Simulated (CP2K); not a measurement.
# NEXAFS of 3-ethynylpyridine from linear-response TDDFT, part 2 of 2

Where do the core excitations of 3-ethynylpyridine lie (N K edge), and which settings decide that?

CP2K 2026.2; core excitations of 3-ethynylpyridine by linear-response TDDFT with core-valence separation.

So far. Step 4 (GW2X correction, N K edge): Against PBEh(45%) in aug-cc-pVDZ, the leading line moves by +4.81 eV, to 399.64 eV. Step 5 (Another functional, N K edge): Against PBEh(45%) in aug-cc-pVDZ, the leading line moves by -6.63 eV, to 388.20 eV; the strength of N7's goes from 0.0518 to 0.0385. The next line of N7 over the strength cut lies 3.72 eV higher, against 5.66.

## (6) GW2X on another functional, N K edge

Level of this step: core excitations by linear-response TDDFT with core-valence separation, all-electron GAPW, PBE0, GW2X correction of the core level (CP2K).

Changed: functional from PBEh(45%) to PBE0 and GW2X switched on. The orbitals of the earlier run with this functional and basis are copied in, so most of the SCF is skipped.

Input file run.inp:

```
&GLOBAL
  PROJECT mol
  RUN_TYPE ENERGY
  PRINT_LEVEL LOW
  PREFERRED_DIAG_LIBRARY SCALAPACK
&END GLOBAL
&FORCE_EVAL
  &DFT
    BASIS_SET_FILE_NAME EMSL_BASIS_SETS
    POTENTIAL_FILE_NAME POTENTIAL
    AUTO_BASIS RI_XAS MEDIUM
    CHARGE 0
    &MGRID
      CUTOFF 300
      REL_CUTOFF 50
      NGRIDS 5
    &END MGRID
    &QS
      METHOD GAPW
    &END QS
    &POISSON
      PERIODIC NONE
      PSOLVER WAVELET
    &END POISSON
    &SCF
      SCF_GUESS RESTART
      EPS_SCF 1.0E-07
      MAX_SCF 60
    &END SCF
    &XC
      &XC_FUNCTIONAL
        &HYB_GGA_XC_PBEH
        &END HYB_GGA_XC_PBEH
      &END XC_FUNCTIONAL
      &HF
        FRACTION 0.25
        &MEMORY
          MAX_MEMORY 4800
        &END MEMORY
      &END HF
    &END XC
    &XAS_TDP
      &DONOR_STATES
        DEFINE_EXCITED BY_INDEX
        ATOM_LIST 7
        STATE_TYPES 1s
        N_SEARCH 8
        LOCALIZE
      &END DONOR_STATES
      TAMM_DANCOFF T
      N_EXCITED 30
      GRID N 150 200
      &KERNEL
        RI_REGION 3
        &XC_FUNCTIONAL
          &HYB_GGA_XC_PBEH
          &END HYB_GGA_XC_PBEH
        &END XC_FUNCTIONAL
        &EXACT_EXCHANGE
          FRACTION 0.25
        &END EXACT_EXCHANGE
      &END KERNEL
      &GW2X
      &END GW2X
    &END XAS_TDP
    &LOCALIZE
    &END LOCALIZE
  &END DFT
  &SUBSYS
    &CELL
      ABC 16 16 16
      PERIODIC NONE
    &END CELL
    &TOPOLOGY
      &CENTER_COORDINATES
      &END CENTER_COORDINATES
    &END TOPOLOGY
    &COORD
      C     3.152750    0.182279   -0.647486
      C     1.968158    0.158062   -0.379100
      C     0.579009    0.123405   -0.070311
      C    -0.232757   -0.958145   -0.462144
      C    -1.584639   -0.934757   -0.132574
      C    -2.088349    0.158658    0.579726
      N    -1.334240    1.205107    0.968432
      C    -0.035243    1.176215    0.645751
      H     4.196332    0.198932   -0.881140
      H     0.203455   -1.789143   -1.014754
      H    -2.242736   -1.754107   -0.421163
      H    -3.146282    0.202099    0.849959
      H     0.564543    2.031395    0.964804
    &END COORD
    &KIND C
      BASIS_SET aug-cc-pVDZ
      POTENTIAL ALL
    &END KIND
    &KIND N
      BASIS_SET aug-cc-pVDZ
      POTENTIAL ALL
    &END KIND
    &KIND H
      BASIS_SET aug-cc-pVDZ
      POTENTIAL ALL
    &END KIND
  &END SUBSYS
&END FORCE_EVAL
```

Launch:

```console
OMP_NUM_THREADS=2 cp2k.psmp -i run.inp -o run.out
```

Numbers of over 12 decimals in the logs are rounded to 6 here.

What it wrote:

```text
 [... SCF ...]
 Total energy:                                              -324.079117
 [...]
  # Start of calculations for donor state of type 1s for atom   7 of kind N
    The following localized MO(s) have been associated with the donor state(s)
    based on the overlap with the components of a minimal STO basis:
                                             Spin   MO index     overlap(sum)
                                                1          1          0.98959
[...]
4                        0.000084
      Final GW2X shift for this donor MO (eV):  13.297221
    Calculations done:
    First singlet XAS excitation energy (eV):                401.499819
    Ionization potentials for XPS (GW2X):                    405.449092
  !===========================================================================!
  !     End of TDDFPT driven X-rays absorption spectroscopy calculations      !
  !===========================================================================!
 ENERGY| Total FORCE_EVAL ( QS ) energy [hartree]           -322.370592
```

Wall time 51 s (2 threads of Arm Neoverse V1, shared host); peak memory 3.6 GiB; 90 s of CPU time.

The closing ENERGY line (-322.371 Ha) differs from the SCF total energy (-324.079 Ha); it is printed after the GW2X step and isn't used here.

Against PBEh(45%) in aug-cc-pVDZ, the leading line moves by +6.67 eV, to 401.50 eV. The next line of N7 over the strength cut lies 3.72 eV higher, against 5.66.

```tsv
atom	GW2X shift (eV)	core ionisation energy (eV)	leading line (eV)	term value (eV)
N7	13.30	405.45	401.50	3.95
```

## (7) Another basis, N K edge

Changed: basis from aug-cc-pVDZ to 6-311G**.

Input file run.inp:

```
&GLOBAL
  PROJECT mol
  RUN_TYPE ENERGY
  PRINT_LEVEL LOW
  PREFERRED_DIAG_LIBRARY SCALAPACK
&END GLOBAL
&FORCE_EVAL
  &DFT
    BASIS_SET_FILE_NAME EMSL_BASIS_SETS
    POTENTIAL_FILE_NAME POTENTIAL
    AUTO_BASIS RI_XAS MEDIUM
    CHARGE 0
    &MGRID
      CUTOFF 300
      REL_CUTOFF 50
      NGRIDS 5
    &END MGRID
    &QS
      METHOD GAPW
    &END QS
    &POISSON
      PERIODIC NONE
      PSOLVER WAVELET
    &END POISSON
    &SCF
      SCF_GUESS ATOMIC
      EPS_SCF 1.0E-07
      MAX_SCF 60
    &END SCF
    &XC
      &XC_FUNCTIONAL
        &HYB_GGA_XC_PBEH
          _BETA 0.45
        &END HYB_GGA_XC_PBEH
      &END XC_FUNCTIONAL
      &HF
        FRACTION 0.45
        &MEMORY
          MAX_MEMORY 4800
        &END MEMORY
      &END HF
    &END XC
    &XAS_TDP
      &DONOR_STATES
        DEFINE_EXCITED BY_INDEX
        ATOM_LIST 7
        STATE_TYPES 1s
        N_SEARCH 8
        LOCALIZE
      &END DONOR_STATES
      TAMM_DANCOFF T
      N_EXCITED 30
      GRID N 150 200
      &KERNEL
        RI_REGION 3
        &XC_FUNCTIONAL
          &HYB_GGA_XC_PBEH
            _BETA 0.45
          &END HYB_GGA_XC_PBEH
        &END XC_FUNCTIONAL
        &EXACT_EXCHANGE
          FRACTION 0.45
        &END EXACT_EXCHANGE
      &END KERNEL
    &END XAS_TDP
    &LOCALIZE
    &END LOCALIZE
  &END DFT
  &SUBSYS
    &CELL
      ABC 16 16 16
      PERIODIC NONE
    &END CELL
    &TOPOLOGY
      &CENTER_COORDINATES
      &END CENTER_COORDINATES
    &END TOPOLOGY
    &COORD
      C     3.152750    0.182279   -0.647486
      C     1.968158    0.158062   -0.379100
      C     0.579009    0.123405   -0.070311
      C    -0.232757   -0.958145   -0.462144
      C    -1.584639   -0.934757   -0.132574
      C    -2.088349    0.158658    0.579726
      N    -1.334240    1.205107    0.968432
      C    -0.035243    1.176215    0.645751
      H     4.196332    0.198932   -0.881140
      H     0.203455   -1.789143   -1.014754
      H    -2.242736   -1.754107   -0.421163
      H    -3.146282    0.202099    0.849959
      H     0.564543    2.031395    0.964804
    &END COORD
    &KIND C
      BASIS_SET 6-311G**
      POTENTIAL ALL
    &END KIND
    &KIND N
      BASIS_SET 6-311G**
      POTENTIAL ALL
    &END KIND
    &KIND H
      BASIS_SET 6-311G**
      POTENTIAL ALL
    &END KIND
  &END SUBSYS
&END FORCE_EVAL
```

What it wrote:

```text
 [... SCF ...]
 Total energy:                                              -324.130798
 [...]
  # Start of calculations for donor state of type 1s for atom   7 of kind N
    The following localized MO(s) have been associated with the donor state(s)
    based on the overlap with the components of a minimal STO basis:
                                             Spin   MO index     overlap(sum)
                                                1          1          0.99866
    The next best overlap for spin 1 is 0.00000 for MO with index    1
    Mulliken population analysis retricted to the associated MO(s) yields:
                                                  Spin  MO index     charge
                                                     1         1      0.999
    Calculations done:
    First singlet XAS excitation energy (eV):                394.352471
  !===========================================================================!
  !     End of TDDFPT driven X-rays absorption spectroscopy calculations      !
  !===========================================================================!
 ENERGY| Total FORCE_EVAL ( QS ) energy [hartree]           -324.130798
```

It took 99 s on 2 threads; peak memory 2.5 GiB.

Against PBEh(45%) in aug-cc-pVDZ, the leading line moves by -0.48 eV, to 394.35 eV; the strength of N7's goes from 0.0518 to 0.0543. The next line of N7 over the strength cut lies 5.94 eV higher, against 5.66.

```tsv
atom	energy (eV)	states	strength, one atom
N7 (bonded to 2 C)	394.35	1	0.0543
	400.29	1	0.0031
	400.36	1	0.0025
	400.44	1	0.0063
```

## (8) Full TDDFT, N K edge

Changed: the Tamm–Dancoff approximation dropped. The orbitals of the earlier run with this functional and basis are copied in, so most of the SCF is skipped.

Input file run.inp:

```
&GLOBAL
  PROJECT mol
  RUN_TYPE ENERGY
  PRINT_LEVEL LOW
  PREFERRED_DIAG_LIBRARY SCALAPACK
&END GLOBAL
&FORCE_EVAL
  &DFT
    BASIS_SET_FILE_NAME EMSL_BASIS_SETS
    POTENTIAL_FILE_NAME POTENTIAL
    AUTO_BASIS RI_XAS MEDIUM
    CHARGE 0
    &MGRID
      CUTOFF 300
      REL_CUTOFF 50
      NGRIDS 5
    &END MGRID
    &QS
      METHOD GAPW
    &END QS
    &POISSON
      PERIODIC NONE
      PSOLVER WAVELET
    &END POISSON
    &SCF
      SCF_GUESS RESTART
      EPS_SCF 1.0E-07
      MAX_SCF 60
    &END SCF
    &XC
      &XC_FUNCTIONAL
        &HYB_GGA_XC_PBEH
          _BETA 0.45
        &END HYB_GGA_XC_PBEH
      &END XC_FUNCTIONAL
      &HF
        FRACTION 0.45
        &MEMORY
          MAX_MEMORY 4800
        &END MEMORY
      &END HF
    &END XC
    &XAS_TDP
      &DONOR_STATES
        DEFINE_EXCITED BY_INDEX
        ATOM_LIST 7
        STATE_TYPES 1s
        N_SEARCH 8
        LOCALIZE
      &END DONOR_STATES
      TAMM_DANCOFF F
      N_EXCITED 30
      GRID N 150 200
      &KERNEL
        RI_REGION 3
        &XC_FUNCTIONAL
          &HYB_GGA_XC_PBEH
            _BETA 0.45
          &END HYB_GGA_XC_PBEH
        &END XC_FUNCTIONAL
        &EXACT_EXCHANGE
          FRACTION 0.45
        &END EXACT_EXCHANGE
      &END KERNEL
    &END XAS_TDP
    &LOCALIZE
    &END LOCALIZE
  &END DFT
  &SUBSYS
    &CELL
      ABC 16 16 16
      PERIODIC NONE
    &END CELL
    &TOPOLOGY
      &CENTER_COORDINATES
      &END CENTER_COORDINATES
    &END TOPOLOGY
    &COORD
      C     3.152750    0.182279   -0.647486
      C     1.968158    0.158062   -0.379100
      C     0.579009    0.123405   -0.070311
      C    -0.232757   -0.958145   -0.462144
      C    -1.584639   -0.934757   -0.132574
      C    -2.088349    0.158658    0.579726
      N    -1.334240    1.205107    0.968432
      C    -0.035243    1.176215    0.645751
      H     4.196332    0.198932   -0.881140
      H     0.203455   -1.789143   -1.014754
      H    -2.242736   -1.754107   -0.421163
      H    -3.146282    0.202099    0.849959
      H     0.564543    2.031395    0.964804
    &END COORD
    &KIND C
      BASIS_SET aug-cc-pVDZ
      POTENTIAL ALL
    &END KIND
    &KIND N
      BASIS_SET aug-cc-pVDZ
      POTENTIAL ALL
    &END KIND
    &KIND H
      BASIS_SET aug-cc-pVDZ
      POTENTIAL ALL
    &END KIND
  &END SUBSYS
&END FORCE_EVAL
```

What it wrote:

```text
 [... SCF ...]
 Total energy:                                              -324.101170
 [...]
  # Start of calculations for donor state of type 1s for atom   7 of kind N
    The following localized MO(s) have been associated with the donor state(s)
    based on the overlap with the components of a minimal STO basis:
                                             Spin   MO index     overlap(sum)
                                                1          1          0.99152
    The next best overlap for spin 1 is 0.00000 for MO with index    1
    Mulliken population analysis retricted to the associated MO(s) yields:
                                                  Spin  MO index     charge
                                                     1         1      0.991
    Calculations done:
    First singlet XAS excitation energy (eV):                394.833717
  !===========================================================================!
  !     End of TDDFPT driven X-rays absorption spectroscopy calculations      !
  !===========================================================================!
 ENERGY| Total FORCE_EVAL ( QS ) energy [hartree]           -324.101170
```

Run time: 40 s. Hardware: 2 threads; peak memory 3.5 GiB; 71 s of CPU time.

Against PBEh(45%) in aug-cc-pVDZ, the leading lines stay where they were.

## (9) A changed run, N K edge

In this try the input is made faulty on purpose, to show what that does.

Input file run.inp:

```
&GLOBAL
  PROJECT mol
  RUN_TYPE ENERGY
  PRINT_LEVEL LOW
  PREFERRED_DIAG_LIBRARY SCALAPACK
&END GLOBAL
&FORCE_EVAL
  &DFT
    BASIS_SET_FILE_NAME EMSL_BASIS_SETS
    POTENTIAL_FILE_NAME POTENTIAL
    AUTO_BASIS RI_XAS MEDIUM
    CHARGE 0
    &MGRID
      CUTOFF 60
      REL_CUTOFF 50
      NGRIDS 5
    &END MGRID
    &QS
      METHOD GAPW
    &END QS
    &POISSON
      PERIODIC NONE
      PSOLVER WAVELET
    &END POISSON
    &SCF
      SCF_GUESS ATOMIC
      EPS_SCF 1.0E-07
      MAX_SCF 60
    &END SCF
    &XC
      &XC_FUNCTIONAL
        &HYB_GGA_XC_PBEH
          _BETA 0.45
        &END HYB_GGA_XC_PBEH
      &END XC_FUNCTIONAL
      &HF
        FRACTION 0.45
        &MEMORY
          MAX_MEMORY 4800
        &END MEMORY
      &END HF
    &END XC
    &XAS_TDP
      &DONOR_STATES
        DEFINE_EXCITED BY_INDEX
        ATOM_LIST 7
        STATE_TYPES 1s
        N_SEARCH 8
        LOCALIZE
      &END DONOR_STATES
      TAMM_DANCOFF T
      N_EXCITED 30
      GRID N 150 200
      &KERNEL
        RI_REGION 3
        &XC_FUNCTIONAL
          &HYB_GGA_XC_PBEH
            _BETA 0.45
          &END HYB_GGA_XC_PBEH
        &END XC_FUNCTIONAL
        &EXACT_EXCHANGE
          FRACTION 0.45
        &END EXACT_EXCHANGE
      &END KERNEL
    &END XAS_TDP
    &LOCALIZE
    &END LOCALIZE
  &END DFT
  &SUBSYS
    &CELL
      ABC 16 16 16
      PERIODIC NONE
    &END CELL
    &TOPOLOGY
      &CENTER_COORDINATES
      &END CENTER_COORDINATES
    &END TOPOLOGY
    &COORD
      C     3.152750    0.182279   -0.647486
      C     1.968158    0.158062   -0.379100
      C     0.579009    0.123405   -0.070311
      C    -0.232757   -0.958145   -0.462144
      C    -1.584639   -0.934757   -0.132574
      C    -2.088349    0.158658    0.579726
      N    -1.334240    1.205107    0.968432
      C    -0.035243    1.176215    0.645751
      H     4.196332    0.198932   -0.881140
      H     0.203455   -1.789143   -1.014754
      H    -2.242736   -1.754107   -0.421163
      H    -3.146282    0.202099    0.849959
      H     0.564543    2.031395    0.964804
    &END COORD
    &KIND C
      BASIS_SET aug-cc-pVDZ
      POTENTIAL ALL
    &END KIND
    &KIND N
      BASIS_SET aug-cc-pVDZ
      POTENTIAL ALL
    &END KIND
    &KIND H
      BASIS_SET aug-cc-pVDZ
      POTENTIAL ALL
    &END KIND
  &END SUBSYS
&END FORCE_EVAL
```

What it wrote:

```text
 [... SCF ...]
 Total energy:                                              -326.943166
 [...]
  # Start of calculations for donor state of type 1s for atom   7 of kind N
    The following localized MO(s) have been associated with the donor state(s)
    based on the overlap with the components of a minimal STO basis:
                                             Spin   MO index     overlap(sum)
                                                1          1          0.99307
    The next best overlap for spin 1 is 0.00000 for MO with index    1
    Mulliken population analysis retricted to the associated MO(s) yields:
                                                  Spin  MO index     charge
                                                     1         1      0.993
    Calculations done:
    First singlet XAS excitation energy (eV):                394.358238
  !===========================================================================!
  !     End of TDDFPT driven X-rays absorption spectroscopy calculations      !
  !===========================================================================!
 ENERGY| Total FORCE_EVAL ( QS ) energy [hartree]           -326.943166
```

The job ended after 81 s (2 threads; peak memory 2 GiB; 2.6 min of CPU time).

The input has a fault: the plane-wave cutoff is far too low. Against PBEh(45%) in aug-cc-pVDZ, the leading line moves by -0.47 eV, to 394.36 eV.

```tsv
atom	energy (eV)	states	strength, one atom
N7 (bonded to 2 C)	394.36	1	0.0520
	400.00	1	0.0023
	400.02	1	0.0023
	400.29	1	0.0023
```

## (10) The N K edge level by level

```tsv
level	exact exchange (%)	N7 (eV)
PBE0	25	388.20
PBEh(45%)	45	394.83
PBE0 + GW2X	25	401.50
PBEh(45%) + GW2X	45	399.64
```

Leading lines.

## (11) What came out

| Property | Result |
| --- | --- |
| N 1s ionisation energy, PBEh(45%) + GW2X | N7 405.66 eV |
| N K edge, leading lines, PBEh(45%) + GW2X | N7 399.64 eV |

**Reading.** With GW2X the ionisation energy of N7 follows the functional less (405.45 and 405.66 eV) than the term value does (3.95 and 6.02 eV). At the N K edge the leading line of N7 moves from 388.2 eV (PBE0) to 394.8 eV (PBEh(45%)); with GW2X it lies at 401.5 eV (PBE0) and 399.6 eV (PBEh(45%)). Lines are vertical, at one geometry, with no vibrational structure. GW2X ionisation energies and lines can be off by 1 to 2 eV either way, and a good line position may hide errors that cancel. These values hold no scalar relativity, about 0.2 eV for N 1s. Rydberg lines, and the discretised continuum above threshold, depend on the basis and the box.

[Banner, clock and machine lines of the logs are left out without a mark of their own.]

[Logs are printed without paths, hosts, clocks, repeated set-up lines and the standing remarks that a program may print on its own settings, such as how far it seeks lower states.]

[Hosts, paths, dates, database ids (printed as entryN), source tags and the programs' standing remarks are cut or masked in the printed files.]
